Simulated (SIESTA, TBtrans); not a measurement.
## 4 layers of LiF(001) between Fe(100) leads (relaxed at zero bias, lead layers held): electron transport

Aim: how much does the transmission of 4 layers of LiF(001) between Fe(100) leads (relaxed at zero bias, lead layers held) hang on the level of theory, and what does each level cost? The current runs along the third cell vector; the first and last atoms are layers of the leads.

Method: PBE, numerical atomic orbitals (DZP), PseudoDojo norm-conserving files converted to PSML; other levels are named step by step, in the first sound run; inputs show where later runs differ, in SIESTA 5.4.2 and TBtrans 5.4.2.

### Step 1. The structure

The cell holds 24 atoms: 16 Fe, 4 F and 4 Li. Its edges and angles: a = 2.830 Å, b = 2.830 Å, c = 31.715 Å, α = 90.0°, β = 90.0°, γ = 90.0°. Regions: left electrode layer, 6 atoms (6 Fe); scattering region, 12 atoms (4 Fe, 4 F and 4 Li); right electrode layer, 6 atoms (6 Fe). The structure's axis is c.

### Step 2. Relaxing the channel

The cell was put together by a script, and a conductance hangs on how the channel binds, so the channel relaxes first, in a cell of fixed length. The input lists the atoms that are held; the electrode layers are among them, since they must match the electrode run.

The input, RELAX.fdf:

```
SystemLabel RELAX
NumberOfAtoms 24
NumberOfSpecies 3
%block ChemicalSpeciesLabel
  1 26 Fe
  2 9 F
  3 3 Li
%endblock ChemicalSpeciesLabel
LatticeConstant 1.0 Ang
%block LatticeVectors
  2.830000 0.000000 0.000000
  0.000000 2.830000 0.000000
  0.000000 0.000000 31.715000
%endblock LatticeVectors
AtomicCoordinatesFormat Ang
%block AtomicCoordinatesAndAtomicSpecies
  0.000000 0.000000 0.707500 1
  1.415000 1.415000 2.122500 1
  0.000000 0.000000 3.537500 1
  1.415000 1.415000 4.952500 1
  0.000000 0.000000 6.367500 1
  1.415000 1.415000 7.782500 1
  0.000000 0.000000 9.197500 1
  1.415000 1.415000 10.612500 1
  1.415000 1.415000 12.812500 2
  0.000000 0.000000 12.812500 3
  0.000000 0.000000 14.842500 2
  1.415000 1.415000 14.842500 3
  1.415000 1.415000 16.872500 2
  0.000000 0.000000 16.872500 3
  0.000000 0.000000 18.902500 2
  1.415000 1.415000 18.902500 3
  0.000000 0.000000 21.102500 1
  1.415000 1.415000 22.517500 1
  0.000000 0.000000 23.932500 1
  1.415000 1.415000 25.347500 1
  0.000000 0.000000 26.762500 1
  1.415000 1.415000 28.177500 1
  0.000000 0.000000 29.592500 1
  1.415000 1.415000 31.007500 1
%endblock AtomicCoordinatesAndAtomicSpecies
%block DM.InitSpin
  1 2.50
  2 2.50
  3 2.50
  4 2.50
  5 2.50
  6 2.50
  7 2.50
  8 2.50
  17 2.50
  18 2.50
  19 2.50
  20 2.50
  21 2.50
  22 2.50
  23 2.50
  24 2.50
%endblock DM.InitSpin
XC.Functional GGA
XC.Authors PBE
PAO.BasisSize DZP
PAO.EnergyShift 0.01 Ry
PAO.SplitNorm 0.15
Mesh.Cutoff 200 Ry
ElectronicTemperature 1200 K
Spin polarized
MaxSCFIterations 100
SCF.MustConverge false
SCF.DM.Tolerance 0.001
SCF.H.Tolerance 0.01 eV
SCF.Mixer.Method Pulay
SCF.Mixer.Weight 0.1
SCF.Mixer.History 8
WriteMullikenPop 1
PAO.Polarization.NonPerturbative true
%block kgrid.MonkhorstPack
  4 0 0 0.0
  0 4 0 0.0
  0 0 1 0.0
%endblock kgrid.MonkhorstPack
Diag.ParallelOverK true
MD.TypeOfRun Broyden
MD.Steps 14
MD.MaxForceTol 0.1 eV/Ang
MD.MaxDispl 0.15 Ang
Geometry.Must.Converge false
WriteForces true
WriteMDXmol true
%block Geometry.Constraints
  atom [1 -- 6]
  atom [19 -- 24]
%endblock Geometry.Constraints
```

Run with:

```
$ OMP_NUM_THREADS=1 mpirun -n 4 siesta RELAX.fdf > relax.out
```

Output:

```text
[set-up: chosen lines alone; mixer, timer, moment and ruler lines and repeats of a warning are left out throughout]
                           *  WELCOME TO SIESTA  *
reinit: Reading from file RELAX.fdf
reinit: System Label: RELAX
Semicore shell(s) with  8 electrons included in the valence for Fe
Semicore shell(s) with  2 electrons included in the valence for Li
%block PAO.Basis                 # Define Basis set
# WARNING: This information might be incomplete!
Fe                    5                    # Species label, number of l-shells
 n=3   0   1                         # n, l, Nzeta
   2.379
   1.000
 n=4   0   2                         # n, l, Nzeta
   6.575      4.796
   1.000      1.000
 n=3   1   1                         # n, l, Nzeta
   2.635
   1.000
 n=4   1   1                         # n, l, Nzeta
   6.575
   1.000
 n=3   2   2                         # n, l, Nzeta
   4.098      2.575
   1.000      1.000
F                     3                    # Species label, number of l-shells
 n=2   0   2                         # n, l, Nzeta
   3.215      2.050
   1.000      1.000
 n=2   1   2                         # n, l, Nzeta
   3.929      2.489
   1.000      1.000
 n=3   2   1                         # n, l, Nzeta
   3.929
   1.000
Li                    3                    # Species label, number of l-shells
 n=1   0   1                         # n, l, Nzeta
   2.447
   1.000
 n=2   0   2                         # n, l, Nzeta
   8.986      6.783
   1.000      1.000
 n=2   1   1                         # n, l, Nzeta
   8.986
   1.000
%endblock PAO.Basis
siesta: System type = bulk
initatomlists: Number of atoms, orbitals, and projectors:     24   380   372
redata: Spin configuration                          = collinear
redata: Mesh Cutoff                                 =   200.0000 Ry
redata: Max. number of SCF Iter                     =      100
Total number of electrons:   296.000000
siesta: k-grid: Number of k-points = 11
  [ 1 -- 6 ]
  [ 19 -- 24 ]
                        Begin Broyden opt. move =      0
Attempting to read DM from file... Failed...
InitMesh: MESH = 30 x 30 x 270 = 243000
InitMesh: Mesh cutoff (required, used) =   200.000   200.309 Ry
[...]
iscf     Eharris(eV)        E_KS(eV)     FreeEng(eV)     dDmax    Ef(eV) dHmax(eV)
   scf:    1   -57498.402464   -57875.154000   -57875.907305  0.514049 -2.317955 88.324665
   scf:    2    26715.708112   -30601.348948   -30602.072534  1.118174 -5.062669**********
   scf:    3   -19972.958861   -52705.354062   -52706.196450  1.086340 -3.502502696.730854
   scf:    4   -57553.855686   -57365.106438   -57365.848182  0.693677 -3.547615161.262965
   scf:    5   -57806.035222   -57969.073325   -57969.722161  0.404974 -3.998962 49.930955
   scf:    6   -57969.622932   -57984.292757   -57984.943529  0.113127 -4.276133 54.818896
   scf:    7   -57738.378413   -57962.031445   -57962.703439  0.271905 -4.850299 78.655101
   scf:    8   -58044.006090   -58014.126999   -58014.797077  0.148423 -4.955899 40.752037
   scf:    9   -58011.841068   -58015.150206   -58015.819119  0.026419 -4.959347 39.259933
   scf:   10   -58035.640116   -58029.159120   -58029.809796  0.048115 -5.022888 13.430975
   scf:   11   -58023.925458   -58029.307832   -58029.946347  0.068970 -4.979685 11.476887
   scf:   12   -58030.677534   -58030.407426   -58031.050398  0.027405 -4.964354  6.119110
[... 105 or more further cycles, with the geometry moves between them ...]
   scf:   16   -58031.389139   -58031.391351   -58032.002800  0.000499 -5.099425  0.536585
   scf:   17   -58031.321983   -58031.367996   -58031.980317  0.004631 -5.098475  1.478973
   scf:   18   -58031.370433   -58031.381340   -58031.992739  0.005161 -5.101640  0.922254
   scf:   19   -58031.397650   -58031.392438   -58032.004851  0.002520 -5.096925  0.389521
   scf:   20   -58031.397163   -58031.395585   -58032.007361  0.001408 -5.095361  0.216403
   scf:   21   -58031.395731   -58031.395937   -58032.007786  0.000962 -5.092420  0.120602
   scf:   22   -58031.394794   -58031.395677   -58032.007607  0.000750 -5.092917  0.177198
   scf:   23   -58031.392687   -58031.394936   -58032.006851  0.000349 -5.091769  0.354538
   scf:   24   -58031.395363   -58031.395865   -58032.007807  0.000393 -5.092258  0.139275
   scf:   25   -58031.395849   -58031.396033   -58032.007990  0.000482 -5.090927  0.077371
   scf:   26   -58031.396080   -58031.396132   -58032.008093  0.000358 -5.090109  0.031092
   scf:   27   -58031.396086   -58031.396120   -58032.008106  0.000127 -5.089937  0.009359
SCF Convergence by DM+H criterion
max |DM_out - DM_in|         :     0.0001268794
max |H_out - H_in|      (eV) :     0.0093587171
SCF cycle converged after 27 iterations
[...]
siesta: E_KS(eV) =           -58031.3961
[...]
Max    0.093587    constrained
[...]
outcoor: Relaxed atomic coordinates (Ang):
[...]
siesta: Final energy (eV):
siesta:  Band Struct. =  -10400.869791
siesta:       Kinetic =   27462.883691
siesta:       Hartree =   71149.960801
siesta:         Edftu =       0.000000
siesta:       Eso     =       0.000000
siesta:    Ext. field =       0.000000
siesta:         Exch. =   -8079.302170
siesta:         Corr. =    -463.006217
siesta:     Bulk bias =       0.000000
siesta:   Exch.-corr. =   -8542.308387
siesta:  Ion-electron = -171462.390320
siesta:       Ion-ion =   23360.458096
siesta:       Ekinion =       0.000000
siesta: D3 dispersion =       0.000000
siesta:         Total =  -58031.396120
siesta:         Fermi =      -5.089937
siesta: Atomic forces (eV/Ang):
siesta:      1   -0.000000   -0.000000   -0.018383
siesta:      2    0.000000    0.000000    0.047840
siesta:      3   -0.000000   -0.000000   -0.003260
siesta:      4   -0.000000    0.000000    0.033281
siesta:      5   -0.000000   -0.000000   -0.221027
siesta:      6    0.000000    0.000000   -0.186248
siesta:      7   -0.000000    0.000000    0.044860
siesta:      8   -0.000000   -0.000000   -0.091781
siesta:      9    0.000000   -0.000000   -0.001790
siesta:     10   -0.000000   -0.000000   -0.008169
siesta:     11    0.000000   -0.000000    0.012252
siesta:     12   -0.000000    0.000000    0.058865
siesta:     13    0.000000   -0.000000   -0.010967
siesta:     14   -0.000000    0.000000   -0.060282
siesta:     15   -0.000000   -0.000000    0.002542
siesta:     16    0.000000   -0.000000    0.007710
siesta:     17    0.000000    0.000000    0.093587
siesta:     18   -0.000000   -0.000000   -0.045713
siesta:     19   -0.000000    0.000000    0.186008
siesta:     20    0.000000    0.000000    0.220599
siesta:     21   -0.000000    0.000000   -0.033119
siesta:     22    0.000000   -0.000000    0.003763
siesta:     23   -0.000000    0.000000   -0.047845
siesta:     24   -0.000000   -0.000000    0.017894
siesta: ----------------------------------------
siesta:    Tot   -0.000000    0.000000    0.000618
[...]
WARNING: BASIS_ENTHALPY and BASIS_HARRIS_ENTHALPY files are deprecated. They will be removed in future releases.
[...]
Mulliken Atomic Populations:
Atom #   charge [q] valence [e]      Sz [e]  Species
     1    -0.000444   16.000444    2.200256  Fe
     2     0.000179   15.999821    2.204224  Fe
     3    -0.001764   16.001764    2.189951  Fe
     4     0.001418   15.998582    2.193967  Fe
     5    -0.008448   16.008448    2.172420  Fe
     6     0.028405   15.971595    2.370759  Fe
     7    -0.182757   16.182757    2.294858  Fe
     8     0.334515   15.665485    2.991372  Fe
     9    -0.342728    7.342728    0.022829  F
    10     0.156073    2.843927   -0.046335  Li
    11    -0.400500    7.400500    0.000398  F
    12     0.415919    2.584081    0.006337  Li
    13    -0.400501    7.400501    0.000398  F
    14     0.415918    2.584082    0.006337  Li
    15    -0.342733    7.342733    0.022828  F
    16     0.156033    2.843967   -0.046336  Li
    17     0.334689   15.665311    2.991526  Fe
    18    -0.182685   16.182685    2.294886  Fe
    19     0.028286   15.971714    2.370652  Fe
    20    -0.008622   16.008622    2.172354  Fe
    21     0.001317   15.998683    2.193997  Fe
    22    -0.001659   16.001659    2.189929  Fe
    23     0.000413   15.999587    2.204214  Fe
    24    -0.000325   16.000325    2.200236  Fe
-------------------------------------------
 Total     0.000000               37.202056
[...]
Job completed
Job completed
```

Run time: 4.7 min. Hardware: 4 MPI ranks of Arm Neoverse V2, shared host; peak memory 1.1 GiB.

The steps of the relaxation:

```
step  energy less that of the first step (eV)
   1                                   0.0000
   2                                  -0.0391
   3                                  -0.0656
```

The atoms that moved most (Å):

```csv
atom,dx,dy,dz,length
Fe8,0.000,0.000,-0.045,0.045
Fe17,0.000,0.000,0.045,0.045
F15,0.000,0.000,-0.035,0.035
F9,0.000,0.000,0.035,0.035
Li16,0.000,0.000,0.017,0.017
Li10,0.000,0.000,-0.017,0.017
Fe7,0.000,0.000,0.017,0.017
Fe18,0.000,0.000,-0.017,0.017
```

Final coordinates:

```xyz
24
Lattice="2.8300 0.0000 0.0000 0.0000 2.8300 0.0000 0.0000 0.0000 31.7150" Properties=species:S:1:pos:R:3 pbc="T T T"
Fe    0.0000    0.0000    0.7075
Fe    1.4150    1.4150    2.1225
Fe    0.0000    0.0000    3.5375
Fe    1.4150    1.4150    4.9525
Fe    0.0000    0.0000    6.3675
Fe    1.4150    1.4150    7.7825
Fe    0.0000    0.0000    9.2142
Fe    1.4150    1.4150   10.5679
F     1.4150    1.4150   12.8478
Li    0.0000    0.0000   12.7955
F     0.0000    0.0000   14.8435
Li    1.4150    1.4150   14.8473
F     1.4150    1.4150   16.8714
Li    0.0000    0.0000   16.8678
F     0.0000    0.0000   18.8672
Li    1.4150    1.4150   18.9195
Fe    0.0000    0.0000   21.1470
Fe    1.4150    1.4150   22.5009
Fe    0.0000    0.0000   23.9325
Fe    1.4150    1.4150   25.3475
Fe    0.0000    0.0000   26.7625
Fe    1.4150    1.4150   28.1775
Fe    0.0000    0.0000   29.5925
Fe    1.4150    1.4150   31.0075
```

This step gave:

* free energy: -58032.0081 eV
* Fermi energy: -5.090 eV
* orbitals: 380
* largest force component on a free atom: 0.09359 eV/Å
* geometry steps: 4

Mulliken moment by atom:

```csv
atom,Mulliken moment (μB)
Fe1,2.20
Fe2,2.20
Fe3,2.19
Fe4,2.19
Fe5,2.17
Fe6,2.37
Fe7,2.29
Fe8,2.99
F9,0.02
Li10,-0.05
F11,0.00
Li12,0.01
F13,0.00
Li14,0.01
F15,0.02
Li16,-0.05
Fe17,2.99
Fe18,2.29
Fe19,2.37
Fe20,2.17
Fe21,2.19
Fe22,2.19
Fe23,2.20
Fe24,2.20
```

The path lists 3 of the run's 4 geometries; the energy of the last one is missing from the table. From the first geometry to the last the energy changes by -0.0697 eV.

### Step 3. The electrode

This step: PBE, numerical atomic orbitals (DZP), PseudoDojo norm-conserving files converted to PSML; periodic bulk run (SIESTA 5.4.2).

System of this step: principal layer of the lead. The cell holds 6 atoms: 6 Fe. Its edges and angles: a = 2.830 Å, b = 2.830 Å, c = 8.490 Å, α = 90.0°, β = 90.0°, γ = 90.0°. The structure's axis is c.

The half-infinite leads enter through self-energies, which come from the Hamiltonian of one bulk principal layer. This run also gives the lead's Fermi level, to which the junction is matched.

The input, ELEC.fdf:

```
SystemLabel ELEC
NumberOfAtoms 6
NumberOfSpecies 3
%block ChemicalSpeciesLabel
  1 26 Fe
  2 9 F
  3 3 Li
%endblock ChemicalSpeciesLabel
LatticeConstant 1.0 Ang
%block LatticeVectors
  2.830000 0.000000 0.000000
  0.000000 2.830000 0.000000
  0.000000 0.000000 8.490000
%endblock LatticeVectors
AtomicCoordinatesFormat Ang
%block AtomicCoordinatesAndAtomicSpecies
  0.000000 0.000000 0.707500 1
  1.415000 1.415000 2.122500 1
  0.000000 0.000000 3.537500 1
  1.415000 1.415000 4.952500 1
  0.000000 0.000000 6.367500 1
  1.415000 1.415000 7.782500 1
%endblock AtomicCoordinatesAndAtomicSpecies
%block DM.InitSpin
  1 2.50
  2 2.50
  3 2.50
  4 2.50
  5 2.50
  6 2.50
%endblock DM.InitSpin
XC.Functional GGA
XC.Authors PBE
PAO.BasisSize DZP
PAO.EnergyShift 0.01 Ry
PAO.SplitNorm 0.15
Mesh.Cutoff 300 Ry
ElectronicTemperature 300 K
Spin polarized
MaxSCFIterations 200
SCF.MustConverge true
SCF.DM.Tolerance 0.0001
SCF.H.Tolerance 0.001 eV
SCF.Mixer.Method Pulay
SCF.Mixer.Weight 0.05
SCF.Mixer.History 10
WriteMullikenPop 1
PAO.Polarization.NonPerturbative true
%block kgrid.MonkhorstPack
  10 0 0 0.0
  0 10 0 0.0
  0 0 12 0.0
%endblock kgrid.MonkhorstPack
Diag.ParallelOverK true
TS.HS.Save true
TS.DE.Save true
```

Run with:

```
$ OMP_NUM_THREADS=1 mpirun -n 4 siesta ELEC.fdf > periodic.lead.out
```

Output:

```text
[set-up: chosen lines alone; mixer, timer, moment and ruler lines and repeats of a warning are left out throughout]
                           *  WELCOME TO SIESTA  *
reinit: Reading from file ELEC.fdf
reinit: System Label: ELEC
Semicore shell(s) with  8 electrons included in the valence for Fe
Semicore shell(s) with  2 electrons included in the valence for Li
%block PAO.Basis                 # Define Basis set
# WARNING: This information might be incomplete!
Fe                    5                    # Species label, number of l-shells
 n=3   0   1                         # n, l, Nzeta
   2.379
   1.000
 n=4   0   2                         # n, l, Nzeta
   6.575      4.796
   1.000      1.000
 n=3   1   1                         # n, l, Nzeta
   2.635
   1.000
 n=4   1   1                         # n, l, Nzeta
   6.575
   1.000
 n=3   2   2                         # n, l, Nzeta
   4.098      2.575
   1.000      1.000
F                     3                    # Species label, number of l-shells
 n=2   0   2                         # n, l, Nzeta
   3.215      2.050
   1.000      1.000
 n=2   1   2                         # n, l, Nzeta
   3.929      2.489
   1.000      1.000
 n=3   2   1                         # n, l, Nzeta
   3.929
   1.000
Li                    3                    # Species label, number of l-shells
 n=1   0   1                         # n, l, Nzeta
   2.447
   1.000
 n=2   0   2                         # n, l, Nzeta
   8.986      6.783
   1.000      1.000
 n=2   1   1                         # n, l, Nzeta
   8.986
   1.000
%endblock PAO.Basis
siesta: System type = bulk
initatomlists: Number of atoms, orbitals, and projectors:      6   114   108
redata: Spin configuration                          = collinear
redata: Mesh Cutoff                                 =   300.0000 Ry
redata: Max. number of SCF Iter                     =      200
Total number of electrons:    96.000000
siesta: k-grid: Number of k-points = 660
Attempting to read DM from file... Failed...
InitMesh: MESH = 30 x 30 x 90 = 81000
InitMesh: Mesh cutoff (required, used) =   300.000   310.579 Ry
[...]
iscf     Eharris(eV)        E_KS(eV)     FreeEng(eV)     dDmax    Ef(eV) dHmax(eV)
   scf:    1   -20381.368298   -20440.048893   -20440.059982  0.475369 -2.209516 11.373366
   scf:    2   -20449.030951   -20444.652220   -20444.663832  0.043651 -2.574338  9.788418
   scf:    3   -20460.742463   -20457.815958   -20457.829180  0.236741 -4.831752  0.725207
   scf:    4   -20457.658562   -20457.832666   -20457.846517  0.024425 -4.557237  0.845384
   scf:    5   -20458.079377   -20457.949096   -20457.963092  0.040020 -4.646375  0.310153
   scf:    6   -20457.978146   -20457.968395   -20457.982692  0.007377 -4.706254  0.057477
   scf:    7   -20457.971244   -20457.969821   -20457.984120  0.006964 -4.715805  0.030368
   scf:    8   -20457.968798   -20457.969661   -20457.984009  0.001794 -4.732223  0.047892
   scf:    9   -20457.970149   -20457.970004   -20457.984333  0.000801 -4.723089  0.004261
   scf:   10   -20457.970005   -20457.970004   -20457.984333  0.000055 -4.722985  0.003938
   scf:   11   -20457.969986   -20457.969996   -20457.984327  0.000164 -4.723678  0.007898
   scf:   12   -20457.970039   -20457.970021   -20457.984336  0.000212 -4.721644  0.001586
   scf:   13   -20457.970009   -20457.970016   -20457.984332  0.000209 -4.723428  0.004459
   scf:   14   -20457.970027   -20457.970022   -20457.984336  0.000182 -4.722310  0.000345
   scf:   15   -20457.970022   -20457.970022   -20457.984336  0.000004 -4.722329  0.000366
SCF Convergence by DM+H criterion
max |DM_out - DM_in|         :     0.0000037470
max |H_out - H_in|      (eV) :     0.0003657904
SCF cycle converged after 15 iterations
[...]
siesta: E_KS(eV) =           -20457.9700
[...]
Max    0.000000    constrained
[...]
siesta: Final energy (eV):
siesta:  Band Struct. =   -3498.850355
siesta:       Kinetic =    9405.909845
siesta:       Hartree =    4999.232672
siesta:         Edftu =       0.000000
siesta:       Eso     =       0.000000
siesta:    Ext. field =       0.000000
siesta:         Exch. =   -2746.903527
siesta:         Corr. =    -157.600973
siesta:     Bulk bias =       0.000000
siesta:   Exch.-corr. =   -2904.504501
siesta:  Ion-electron =  -19987.066088
siesta:       Ion-ion =  -11971.541950
siesta:       Ekinion =       0.000000
siesta: D3 dispersion =       0.000000
siesta:         Total =  -20457.970022
siesta:         Fermi =      -4.722329
[...]
WARNING: BASIS_ENTHALPY and BASIS_HARRIS_ENTHALPY files are deprecated. They will be removed in future releases.
[...]
Mulliken Atomic Populations:
Atom #   charge [q] valence [e]      Sz [e]  Species
     1     0.000000   16.000000    2.231032  Fe
     2    -0.000000   16.000000    2.231032  Fe
     3     0.000000   16.000000    2.231032  Fe
     4    -0.000000   16.000000    2.231032  Fe
     5     0.000000   16.000000    2.231032  Fe
     6    -0.000000   16.000000    2.231032  Fe
-------------------------------------------
 Total     0.000000               13.386195
[...]
Job completed
Job completed
```

The job ended after 55 s (4 MPI ranks; peak memory 0.77 GiB).

Numbers from this step:

- free energy: -20457.9843 eV
- Fermi energy: -4.722 eV
- orbitals: 114
- largest coupling past the next principal layer: 0 eV

Mulliken moment by atom:

```csv
atom,Mulliken moment (μB)
Fe1,2.23
Fe2,2.23
Fe3,2.23
Fe4,2.23
Fe5,2.23
Fe6,2.23
```

SIESTA lists orbital radii in bohr. The longest on the lead's atoms, 6.58 bohr, is 3.48 Å, so two such orbitals overlap up to 6.96 Å; the nearest atoms of layers two apart are 10.11 Å apart. The projectors of the pseudopotentials let the Hamiltonian reach a little farther than the overlap.

A principal layer may touch only the next one. The stored Hamiltonian has no element past the next layer.

[end of part 1 of 4]

[Logs are printed without paths, hosts, clocks, repeated set-up lines and the standing remarks that a program may print on its own settings, such as how far it seeks lower states.]

[Hosts, paths, dates, database ids (printed as entryN), source tags and the programs' standing remarks are cut or masked in the printed files.]

[The hand estimate by Mott's formula is printed only where it lies within 25 % of the full integral.]
